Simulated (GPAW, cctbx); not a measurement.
## What do these deviations say about the bonding?

MnAu, Pm-3m (no. 221), a = 3.2182 Å, b = 3.2182 Å, c = 3.2182 Å, α = 90.00°, β = 90.00°, γ = 90.00°.

| atom | mult. | x | y | z |
| --- | --- | --- | --- | --- |
| Au1 | 1 | 1/2 | 1/2 | 1/2 |
| Mn1 | 1 | 0 | 0 | 0 |

The structure was built from the caesium chloride structure type, with a starting volume within about 10 % of a database entry's, and then relaxed; it need not be the stable form.

Absolute values of the static structure factors of the conventional cell from DFT (PBE, GPAW) against free spherical atoms, in electrons:

| hkl | d (Å) | free atoms | crystal |
| --- | --- | --- | --- |
| 010 | 3.218 | 50.35 | 50.14 |
| 011 | 2.276 | 83.87 | 83.70 |
| 111 | 1.858 | 45.01 | 44.82 |
| 020 | 1.609 | 73.98 | 73.95 |
| 021 | 1.439 | 41.60 | 41.56 |
| 121 | 1.314 | 67.30 | 67.39 |
| 022 | 1.138 | 62.31 | 62.39 |
| 122 | 1.073 | 37.19 | 37.20 |
| 030 | 1.073 | 37.19 | 37.26 |
| 031 | 1.018 | 58.39 | 58.44 |

**Question.** Which way does charge move, and which reflections show it best?

Project each element's phase sum on the total phase. |F| rises if density moves to atoms that scatter in phase and falls if it moves to atoms that scatter against it; the rule is for low angles, since changes of shape take over beyond. Where all elements are in phase the terms compete, and the compactness of the donor's and the acceptor's density matters too.

| hkl | Au in phase | Mn in phase | change (e) | (%) |
| --- | --- | --- | --- | --- |
| 010 | +1.0 | -1.0 | -0.20 | -0.4 |
| 011 | +1.0 | +1.0 | -0.17 | -0.2 |
| 111 | +1.0 | -1.0 | -0.19 | -0.4 |
| 020 | +1.0 | +1.0 | -0.03 | 0.0 |
| 021 | +1.0 | -1.0 | -0.04 | -0.1 |
| 121 | +1.0 | +1.0 | +0.09 | +0.1 |
| 022 | +1.0 | +1.0 | +0.08 | +0.1 |
| 122 | +1.0 | -1.0 | +0.01 | 0.0 |

Low-angle reflections that set elements apart and change by more than 0.05 e: 010 and 111. The signs fit a gain of density on Mn and a loss on Au. The best witness is 111, -0.4 %, where Mn enters with -1.0. The real-space density agrees: Voronoi charges Au +0.09, Mn -0.09 e. The shortest bond, Au–Mn, has Δρ = +0.03 e/Å³ at its midpoint, with no localised bond charge. Limits: a ferromagnetic start is the only order tried, and the real ground state may be antiferromagnetic or insulating.

Wall times of the underlying runs (MnAu), on shared hosts:

| program | run | level | atoms | k-mesh | cutoff | hardware | wall time |
| --- | --- | --- | --- | --- | --- | --- | --- |
| GPAW | relaxation | PBE, spin-polarised | 2 | 6×6×6 | 570 eV | 4 MPI ranks of Arm Neoverse N1 | 54 s |
| GPAW | SCF and density | PBE, spin-polarised | 2 | 7×7×7 | 450 eV | 4 MPI ranks of Arm Neoverse N1 | 13 s |
| cctbx | structure factors | – | – | – | – | 1 thread of Arm Neoverse N1 | 0.45 s |

Each time is that of one step. Some steps read the files of earlier runs, which need not all be listed here.
